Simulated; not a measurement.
# Zr(0001) / 4.5 Å vacuum / Zr(0001): how long must the leads be?

How does the current of Zr(0001) / 4.5 Å vacuum / Zr(0001) move with the leads' length?

Calculated with an electronic-structure code; plane-wave DFT, PBE, PAW files; density and current solved under bias between two reservoirs (Landauer), atoms on ideal sites; PAW set soft_1.

### 1. The starting structure

The cell holds 14 atoms: 14 Zr. Its edges and angles: a = 3.232 Å, b = 3.232 Å, c = 49.382 Å, α = 90.0°, β = 90.0°, γ = 120.0°. It derives from Zr. Regions: left lead, 7 atoms (7 Zr); right lead, 7 atoms (7 Zr). Vacuum lies along c.

### 2. Leads of 15.4 Å

The density is solved on a 7×7 mesh with one point along the slab's normal, since vacuum closes the cell; the transmission takes a finer 20×20 mesh, because tunnelling weighs small parts of the zone. The current is taken at 300 K, and the energy step of 0.036 eV resolves that Fermi function; the density is filled with the wider smearing of 0.1 eV, which the coarser mesh needs. The outer part of each lead acts as a reservoir. Here each lead spans 15.4 Å between its outer planes; longer leads screen the junction better and cost more bands and plane waves.

The input, input.yaml:

```yaml
crystal:
  lattice:
    - [3.232, 0.0, 0.0]
    - [-1.616, 2.798994105, 0.0]
    - [0.0, 0.0, 49.382]
  atoms:
    - { symbol: Zr, position: [0.3333333333, 0.6666666667, 0.1417520554] }
    - { symbol: Zr, position: [0.6666666667, 0.3333333333, 0.1938661861] }
    - { symbol: Zr, position: [0.3333333333, 0.6666666667, 0.2459803167] }
    - { symbol: Zr, position: [0.6666666667, 0.3333333333, 0.2980944474] }
    - { symbol: Zr, position: [0.3333333333, 0.6666666667, 0.350208578] }
    - { symbol: Zr, position: [0.6666666667, 0.3333333333, 0.4023227087] }
    - { symbol: Zr, position: [0.3333333333, 0.6666666667, 0.4544368393] }
    - { symbol: Zr, position: [0.3333333333, 0.6666666667, 0.5455631607] }
    - { symbol: Zr, position: [0.6666666667, 0.3333333333, 0.5976772913] }
    - { symbol: Zr, position: [0.3333333333, 0.6666666667, 0.649791422] }
    - { symbol: Zr, position: [0.6666666667, 0.3333333333, 0.7019055526] }
    - { symbol: Zr, position: [0.3333333333, 0.6666666667, 0.7540196833] }
    - { symbol: Zr, position: [0.6666666667, 0.3333333333, 0.8061338139] }
    - { symbol: Zr, position: [0.3333333333, 0.6666666667, 0.8582479446] }
kpoints:
  mp_grid: { grid: [7, 7, 1] }
hamiltonian:
  xc: pbe
  pseudopotentials: { kind: paw, paw: { folder: soft_1 } }
scf:
  occupations: { method: fermi_dirac, width: 0.1 }
  max_iter: 80
output:
  current_voltage:
    leads: [[2, 4], [9, 11]]
    bias: [0.5]
    kmesh: [20, 20]
    de: 0.036
    electrode_ends: [6, 7]
  write_potential: true
  write_density: true
  volumetric_format: npy
```

Launch:

```sh
$ dft run input.yaml --threads 4 --pin off --max-ram 15360MiB --backend cpu --events-out ev --progress --plain --runs-dir out
```

Numbers of over 12 decimals in the logs are rounded to 6 here.

The program printed:

```text
Engine: dft, aarch64-unknown-linux-gnu
Pseudopotentials: kind: paw
Pseudopotential: Zr, paw, valence charge 12, recommended cutoff 420 eV (normal), soft_1/Zr.paw
Functional definition: PBE
  parameter kappa = 0.804
  parameter beta = 0.066725
  exchange = pbe_x(kappa = kappa, mu = beta*pi^2/3)
  correlation = pbe_c(beta = beta)
Crystal: 14 atoms, lattice volume = 446.727 Å³
Basis set: ecut = 420 eV, 8889 PW (Γ)
Bands: 101, of which v1, the nominal top of the filled ones, is band 84 counted from 1 (83 counted from 0)
Symmetry: 12 space group operations
Space group: P-6m2 (ITA 187), of the structure as read, at distance tolerance 7.6e-5 Å
k-points: 8 of 49 (time reversal used)
Non-local potential: Zr, projectors of the file, l = 0: 3, l = 1: 2, l = 2: 2, l = 3: 1
PAW form: soft (Blöchl's): semilocal exchange-correlation on the pseudo side does not see the compensation charge
PAW one-centre angular grid: Zr, 590 points (default); XC on 64 Gauss nodes
Initial density: superposition of atomic densities (neutral atoms: chi_scale 0, normalization atom)
Initial wavefunctions: pseudopotential atomic-orbital guess
Functional: x = pbe(κ = 0.804, μ = 0.219515), c = pbe(β = 0.066725)
SCF iter   1: F=—  HF=-58577.013033 eV  |F-HF|=—  |Δ(HF+E_count)|=         —  Δρ=3.73e-2  dr2=2.08e2  ethr=3.10e-3  ⟨swp⟩=9.2  Hψ=3642  notcnv=0
preconditioner: auto → LDOS  [metal: Δε(μ)=0.010 eV  Ē_g=2.618 eV  σ=0.100 eV  W_gap=0.03  n_scr=90 (ndim 8)  ℏωp=13.1 eV  f_vac=0.198  D(μ)=22.80/eV (n_scr^D=244)  β→1.0]
SCF iter   2: F=—  HF=-58574.970414 eV  |F-HF|=—  |Δ(HF+E_count)|=    2.04e0  Δρ=3.09e-2  dr2=2.88e2  ethr=3.10e-3  ⟨swp⟩=6.8  Hψ=2987  notcnv=0
SCF iter   3: F=—  HF=-58571.094462 eV  |F-HF|=—  |Δ(HF+E_count)|=    3.88e0  Δρ=8.00e-3  dr2=6.03e0  ethr=3.10e-3  ⟨swp⟩=5.9  Hψ=2188  notcnv=0
SCF iter   4: F=—  HF=-58570.981062 eV  |F-HF|=—  |Δ(HF+E_count)|=   1.13e-1  Δρ=3.25e-3  dr2=2.59e0  ethr=3.10e-3  ⟨swp⟩=1.6  Hψ=867  notcnv=0
SCF iter   5: F=—  HF=-58570.978080 eV  |F-HF|=—  |Δ(HF+E_count)|=   2.98e-3  Δρ=1.66e-3  dr2=1.54e-1  ethr=1.54e-3  ⟨swp⟩=1.0  Hψ=856  notcnv=0
SCF iter   6: F=—  HF=-58570.971162 eV  |F-HF|=—  |Δ(HF+E_count)|=   6.92e-3  Δρ=4.91e-4  dr2=4.69e-2  ethr=9.16e-5  ⟨swp⟩=1.9  Hψ=976  notcnv=0
SCF iter   7: F=—  HF=-58570.971168 eV  |F-HF|=—  |Δ(HF+E_count)|=   5.97e-6  Δρ=2.23e-4  dr2=9.82e-4  ethr=2.79e-5  ⟨swp⟩=1.9  Hψ=963  notcnv=0
SCF iter   8: F=—  HF=-58570.971112 eV  |F-HF|=—  |Δ(HF+E_count)|=   5.56e-5  Δρ=9.13e-5  dr2=9.14e-4  ethr=5.84e-7  ⟨swp⟩=3.4  Hψ=1538  notcnv=0
SCF iter   9: F=—  HF=-58570.971117 eV  |F-HF|=—  |Δ(HF+E_count)|=   4.81e-6  Δρ=7.20e-5  dr2=6.32e-4  ethr=5.44e-7  ⟨swp⟩=1.0  Hψ=824  notcnv=0
SCF iter  10: F=—  HF=-58570.971105 eV  |F-HF|=—  |Δ(HF+E_count)|=   1.24e-5  Δρ=3.58e-5  dr2=2.76e-4  ethr=3.76e-7  ⟨swp⟩=1.0  Hψ=808  notcnv=0
SCF iter  11: F=—  HF=-58570.971107 eV  |F-HF|=—  |Δ(HF+E_count)|=   2.91e-6  Δρ=6.95e-6  dr2=6.56e-6  ethr=1.65e-7  ⟨swp⟩=1.2  Hψ=834  notcnv=0
SCF iter  12: F=—  HF=-58570.970759 eV  |F-HF|=—  |Δ(HF+E_count)|=   3.49e-4  Δρ=2.06e-6  dr2=2.03e-7  ethr=3.90e-9  ⟨swp⟩=4.2  Hψ=1284  notcnv=0
SCF iter  13: F=-58570.970759 eV  HF=-58570.970759 eV  |F-HF|=3.98e-8  |Δ(HF+E_count)|=   1.45e-8  Δρ=7.11e-7  dr2=4.33e-8  ethr=5.95e-11  ⟨swp⟩=14.9  Hψ=2370  notcnv=0
SCF 1 converged in 13 iterations: F = -58570.970759 eV  dr2 = 4.33e-8
  greatest PAW one-centre occupation: 0.997 electrons in one spin orbital (limit 2), on the Zr atom at site 11 (counted from 0), in its partial waves of l = 0
bias +0 V, iteration  1: dr2 2.35e-1 eV, mean Fermi level 9.1484 eV
bias +0 V, iteration  2: dr2 4.12e-3 eV, mean Fermi level 9.1498 eV
bias +0 V, iteration  3: dr2 3.31e-4 eV, mean Fermi level 9.1520 eV
bias +0 V, iteration  4: dr2 3.10e-5 eV, mean Fermi level 9.1525 eV
bias +0 V, iteration  5: dr2 2.40e-6 eV, mean Fermi level 9.1525 eV
bias +0 V, iteration  6: dr2 1.70e-7 eV, mean Fermi level 9.1525 eV
bias +0 V, iteration  7: dr2 6.03e-9 eV, mean Fermi level 9.1525 eV
bias +0.5 V, iteration  1: dr2 2.11e2 eV, mean Fermi level 9.1183 eV
bias +0.5 V, iteration  2: dr2 1.30e1 eV, mean Fermi level 9.1534 eV
bias +0.5 V, iteration  3: dr2 7.29e-1 eV, mean Fermi level 9.1521 eV
bias +0.5 V, iteration  4: dr2 2.71e-3 eV, mean Fermi level 9.1532 eV
bias +0.5 V, iteration  5: dr2 4.21e-4 eV, mean Fermi level 9.1534 eV
bias +0.5 V, iteration  6: dr2 9.47e-5 eV, mean Fermi level 9.1531 eV
bias +0.5 V, iteration  7: dr2 7.40e-6 eV, mean Fermi level 9.1532 eV
bias +0.5 V, iteration  8: dr2 4.28e-7 eV, mean Fermi level 9.1532 eV
bias +0.5 V, iteration  9: dr2 1.52e-7 eV, mean Fermi level 9.1532 eV
bias +0.5 V, iteration 10: dr2 9.39e-9 eV, mean Fermi level 9.1532 eV
transmission: 134 of 1320 steps passed
transmission: 266 of 1320 steps passed
[...]
transmission: 1320 of 1320 steps passed
WARN: The output density's exchange-correlation potential varies sharply where the density is thin. Do not read a vacuum level from v_tot or v_xc, or from such a field of the output density. On a cell that repeats whose density bears no net charge and no dipole along the vacuum's axis use v_es (v_loc + v_h of the components); under efield.dipole_correction with no amplitude use v_es + v_field, which holds any externa [...]
SCF converged after 13 iterations
Free energy (F): -58570.970759 eV
Harris-Foulkes:  -58570.970759 eV  (|F-HF|=3.98e-8)
Internal energy: -58570.299967 eV  (E = F + TS)
E sigma→0 (E₀):  -58570.635363 eV
Entropy (-TS):   -0.670792 eV (-47.914 meV/atom)
Fermi energy:    9.160130 eV
--- Per-component energies (eV) ---
  E_band       = -2169.756339
  E_kinetic    = 4408.617472
  E_local      = -116951.511975  (includes V_loc(G=0)·N_el)
  E_nonlocal   = 1052.599142
  E_hartree    = 56593.424373
  E_xc         = -2156.913248
  E_vxc        = -2547.448216  (∫ρ·V_xc dr)
  E_paw        = -41494.135189  (= ΣΔE_a)
  E_vpaw       = -1318.934614  (= ΣTr[D̂ρ^β])
  E_aug_tail   = -0.000352  (compensation charges beyond the density's cutoff)
  E_ewald      = 39977.619810
  E_smearing   = -0.670792  (= −TS)
  E_closure    = -0.000000  (closes the sum)
  Σ components = -58570.970759   (vs F -58570.970759, Δ=0.00e0)
--- Band table (eV; the first three rows and the last of 8) ---
  k-point 0: bands = [... 80 lower, 9.8346, 9.8822, 9.8822, 9.8837, 9.8837, 9.9078, 9.9078, 9.9082, ... 13 higher]
  k-point 1: bands = [... 80 lower, 9.2397, 9.2917, 9.3087, 9.4243, 9.4268, 9.5082, 9.5166, 9.7019, ... 13 higher]
  k-point 2: bands = [... 80 lower, 8.6651, 8.6662, 8.8729, 9.1038, 9.1053, 9.3547, 9.4258, 9.4764, ... 13 higher]
  k-point 7: bands = [... 80 lower, 8.4818, 8.5200, 8.8795, 8.9584, 8.9821, 9.0331, 9.0524, 9.1786, ... 13 higher]
--- Current–voltage curve ---
  leads      : [2, 4] from 7.00 to 22.44 and [9, 11] from 26.94 to 42.38 Å, reservoirs outside 16.44 and 32.94
  electrodes : end at 22.44 and 26.94 Å
  density    : 201 bands, filled at a thermal energy of 1.000e-1 eV; current at 300 K
  bias (V)   current (A)   every other point   every other energy   edges, levels   drop (V)   electrons moved   misfit (meV)   iterations
        +0      0.0000e0            0.0000e0             0.0000e0        0.0000e0     +0.000            0.00e0         1466.4   7
      +0.5     2.9508e-6           3.8114e-6            2.9369e-6       1.1945e-7     +0.359          -2.83e-3         1546.0   10
  At 0 V the conductance is 1.2897e-5 S, 1.4257e14 S/m².
```

It took 4.9 min on 4 threads of Arm Neoverse V1, shared host; peak memory 2.2 GiB; 17 min of CPU time.

The column dr2 measures how far the density is from self-consistency, as an energy; F and HF (Harris–Foulkes) agree once it is small.

The run finished; it serves as a test, and its numbers are not taken as the result.

### 3. Leads of 23.2 Å

Here each lead spans 23.2 Å between its outer planes; longer leads screen the junction better and cost more bands and plane waves.

System of this step: Zr(0001) / 4.5 Å vacuum / Zr(0001). The cell holds 20 atoms: 20 Zr. Its edges and angles: a = 3.232 Å, b = 3.232 Å, c = 64.823 Å, α = 90.0°, β = 90.0°, γ = 120.0°. It derives from Zr. Regions: left lead, 10 atoms (10 Zr); right lead, 10 atoms (10 Zr). Vacuum lies along c.

The input, input.yaml:

```yaml
crystal:
  lattice:
    - [3.232, 0.0, 0.0]
    - [-1.616, 2.798994105, 0.0]
    - [0.0, 0.0, 64.823]
  atoms:
    - { symbol: Zr, position: [0.3333333333, 0.6666666667, 0.1079863629] }
    - { symbol: Zr, position: [0.6666666667, 0.3333333333, 0.1476867778] }
    - { symbol: Zr, position: [0.3333333333, 0.6666666667, 0.1873871928] }
    - { symbol: Zr, position: [0.6666666667, 0.3333333333, 0.2270876078] }
    - { symbol: Zr, position: [0.3333333333, 0.6666666667, 0.2667880228] }
    - { symbol: Zr, position: [0.6666666667, 0.3333333333, 0.3064884377] }
    - { symbol: Zr, position: [0.3333333333, 0.6666666667, 0.3461888527] }
    - { symbol: Zr, position: [0.6666666667, 0.3333333333, 0.3858892677] }
    - { symbol: Zr, position: [0.3333333333, 0.6666666667, 0.4255896827] }
    - { symbol: Zr, position: [0.6666666667, 0.3333333333, 0.4652900977] }
    - { symbol: Zr, position: [0.6666666667, 0.3333333333, 0.5347099023] }
    - { symbol: Zr, position: [0.3333333333, 0.6666666667, 0.5744103173] }
    - { symbol: Zr, position: [0.6666666667, 0.3333333333, 0.6141107323] }
    - { symbol: Zr, position: [0.3333333333, 0.6666666667, 0.6538111473] }
    - { symbol: Zr, position: [0.6666666667, 0.3333333333, 0.6935115623] }
    - { symbol: Zr, position: [0.3333333333, 0.6666666667, 0.7332119772] }
    - { symbol: Zr, position: [0.6666666667, 0.3333333333, 0.7729123922] }
    - { symbol: Zr, position: [0.3333333333, 0.6666666667, 0.8126128072] }
    - { symbol: Zr, position: [0.6666666667, 0.3333333333, 0.8523132222] }
    - { symbol: Zr, position: [0.3333333333, 0.6666666667, 0.8920136371] }
kpoints:
  mp_grid: { grid: [7, 7, 1] }
hamiltonian:
  xc: pbe
  pseudopotentials: { kind: paw, paw: { folder: soft_1 } }
scf:
  occupations: { method: fermi_dirac, width: 0.1 }
  max_iter: 80
output:
  current_voltage:
    leads: [[4, 6], [14, 16]]
    bias: [0.5]
    kmesh: [20, 20]
    de: 0.036
    electrode_ends: [9, 10]
  write_potential: true
  write_density: true
  volumetric_format: npy
```

The program printed:

```text
[...]
Crystal: 20 atoms, lattice volume = 586.411 Å³
Basis set: ecut = 420 eV, 11665 PW (Γ)
Bands: 144, of which v1, the nominal top of the filled ones, is band 120 counted from 1 (119 counted from 0)
Symmetry: 12 space group operations
[...]
k-points: 8 of 49 (time reversal used)
[...]
SCF iter   1: F=—  HF=-83680.979670 eV  |F-HF|=—  |Δ(HF+E_count)|=         —  Δρ=3.54e-2  dr2=3.05e2  ethr=3.10e-3  ⟨swp⟩=8.9  Hψ=5240  notcnv=0
[...]
SCF iter  13: F=-83674.209446 eV  HF=-83674.209446 eV  |F-HF|=2.33e-8  |Δ(HF+E_count)|=   2.42e-9  Δρ=7.33e-7  dr2=3.00e-8  ethr=4.17e-11  ⟨swp⟩=2.5  Hψ=2072  notcnv=0
SCF 1 converged in 13 iterations: F = -83674.209446 eV  dr2 = 3.00e-8
[...]
bias +0 V, iteration  1: dr2 1.56e-1 eV, mean Fermi level 10.3033 eV
bias +0 V, iteration  2: dr2 1.35e-3 eV, mean Fermi level 10.3033 eV
bias +0 V, iteration  3: dr2 1.11e-4 eV, mean Fermi level 10.3054 eV
bias +0 V, iteration  4: dr2 8.61e-6 eV, mean Fermi level 10.3053 eV
bias +0 V, iteration  5: dr2 1.03e-6 eV, mean Fermi level 10.3053 eV
bias +0 V, iteration  6: dr2 6.28e-8 eV, mean Fermi level 10.3054 eV
bias +0.5 V, iteration  1: dr2 4.66e2 eV, mean Fermi level 10.2569 eV
bias +0.5 V, iteration  2: dr2 2.76e1 eV, mean Fermi level 10.3061 eV
bias +0.5 V, iteration  3: dr2 3.40e0 eV, mean Fermi level 10.3076 eV
bias +0.5 V, iteration  4: dr2 3.84e-2 eV, mean Fermi level 10.3095 eV
bias +0.5 V, iteration  5: dr2 8.94e-3 eV, mean Fermi level 10.3099 eV
bias +0.5 V, iteration  6: dr2 4.42e-4 eV, mean Fermi level 10.3100 eV
bias +0.5 V, iteration  7: dr2 9.16e-5 eV, mean Fermi level 10.3099 eV
bias +0.5 V, iteration  8: dr2 1.12e-5 eV, mean Fermi level 10.3100 eV
bias +0.5 V, iteration  9: dr2 2.33e-6 eV, mean Fermi level 10.3100 eV
bias +0.5 V, iteration 10: dr2 7.75e-8 eV, mean Fermi level 10.3101 eV
transmission: 168 of 1672 steps passed
transmission: 335 of 1672 steps passed
[...]
transmission: 1716 of 1716 steps passed
[...]
SCF converged after 13 iterations
Free energy (F): -83674.209446 eV
[...]
Internal energy: -83673.309217 eV  (E = F + TS)
E sigma→0 (E₀):  -83673.759332 eV
Entropy (-TS):   -0.900230 eV (-45.011 meV/atom)
Fermi energy:    10.308362 eV
[...]
--- Band table (eV; the first three rows and the last of 8) ---
  k-point 0: bands = [... 116 lower, 11.0041, 11.0127, 11.0127, 11.0128, 11.0128, 11.0585, 11.0825, 11.0825, ... 20 higher]
  k-point 1: bands = [... 116 lower, 10.4248, 10.4535, 10.4684, 10.5783, 10.5806, 10.6398, 10.6482, 10.7816, ... 20 higher]
  k-point 2: bands = [... 116 lower, 9.8420, 9.8431, 10.0213, 10.2530, 10.2532, 10.4897, 10.5545, 10.5960, ... 20 higher]
  k-point 7: bands = [... 116 lower, 9.6422, 9.6762, 10.0298, 10.0828, 10.1205, 10.1477, 10.1733, 10.2278, ... 20 higher]
--- Current–voltage curve ---
[...]
electrodes : end at 30.16 and 34.66 Å
  density    : 280 bands, filled at a thermal energy of 1.000e-1 eV; current at 300 K
[...]
At 0 V the conductance is 1.4668e-5 S, 1.6214e14 S/m².
```

Elapsed: 8.1 min, on 4 threads; peak memory 3.6 GiB.

This step gave:

- free energy: -83674.2094 eV
- energy at zero smearing: -83673.7593 eV
- Fermi energy: 10.31 eV
- conductance at 0 V: 1.62e14 S/m²
- conductance at 0 V per cell: 0.1893 G₀
- current at 0.5 V: 3.14e-6 A
- voltage drop at 0.5 V: 0.3979 V
- cell area: 9.046 Å²
- I/V at the lowest positive bias, per cell: 0.08116 G₀

Cell area 9.046 Å². The current through one cell, I by bias:

```tsv
bias (V)	current through one cell, I (μA)
0.000	0
0.500	3.14
```

Curves for up to five of the biases; the window between the two Fermi levels is ±V/2. Transmission per spin, zone mean against energy, zero at the mean Fermi level; read off at these points:

```tsv
energy (eV)	0 V	0.5 V
-0.540	-	0.0439
-0.504	-	0.0366
-0.468	-	0.0303
-0.432	-	0.0346
-0.396	-	0.0631
-0.360	-	0.0577
-0.324	-	0.0577
-0.288	0.0386	0.0692
-0.252	0.0424	0.0675
-0.216	0.0925	0.0609
-0.180	0.0993	0.0579
-0.144	0.114	0.0162
-0.108	0.126	0.0137
-0.072	0.143	0.0414
-0.036	0.151	0.0440
0.000	0.201	0.0824
0.036	0.210	0.0838
0.072	0.237	0.111
0.108	0.231	0.133
0.144	0.293	0.107
0.180	0.342	0.0964
0.216	0.382	0.129
0.252	0.379	0.132
0.288	0.369	0.129
0.324	-	0.174
0.360	-	0.187
0.396	-	0.239
0.432	-	0.279
0.468	-	0.248
0.504	-	0.256
0.540	-	0.271
```

Open channels of the leads at 0 V, zone mean against energy, zero at the Fermi level:

```tsv
energy (eV)	channels left	channels right
-0.288	0.383	0.383
-0.252	0.412	0.412
-0.216	0.502	0.502
-0.180	0.495	0.495
-0.144	0.495	0.495
-0.108	0.585	0.585
-0.072	0.57	0.57
-0.036	0.51	0.51
0.000	0.675	0.675
0.036	0.71	0.71
0.072	0.828	0.828
0.108	0.935	0.935
0.144	0.98	0.98
0.180	1.19	1.19
0.216	1.29	1.29
0.252	1.22	1.22
0.288	1.15	1.15
```

Table of Hartree potential energy less that at 0 V, planar mean, 0.5 V by z:

```tsv
z (Å)	Hartree potential energy less that at 0 V, planar mean, 0.5 V (eV)
2	0.112
4	0.217
6	0.260
8	0.255
10	0.254
12	0.253
14	0.249
16	0.242
18	0.234
20	0.224
22	0.208
24	0.201
26	0.168
28	0.133
30	0.0946
32	-0.100
34	-0.0593
36	-0.135
38	-0.157
40	-0.169
42	-0.189
44	-0.196
46	-0.210
48	-0.226
50	-0.236
52	-0.241
54	-0.244
56	-0.245
58	-0.244
60	-0.243
62	-0.151
64	-0.0426
```

The biased cycles converged, and the potential of a lead differs from one period to the next by at most 80 meV, more than the few hundredths of an eV wanted.

(Continued in part 2 of 2.)

[Logs are printed without paths, hosts, clocks, repeated set-up lines and the standing remarks that a program may print on its own settings, such as how far it seeks lower states.]

[Hosts, paths, dates, database ids (printed as entryN), source tags and the programs' standing remarks are cut or masked in the printed files.]
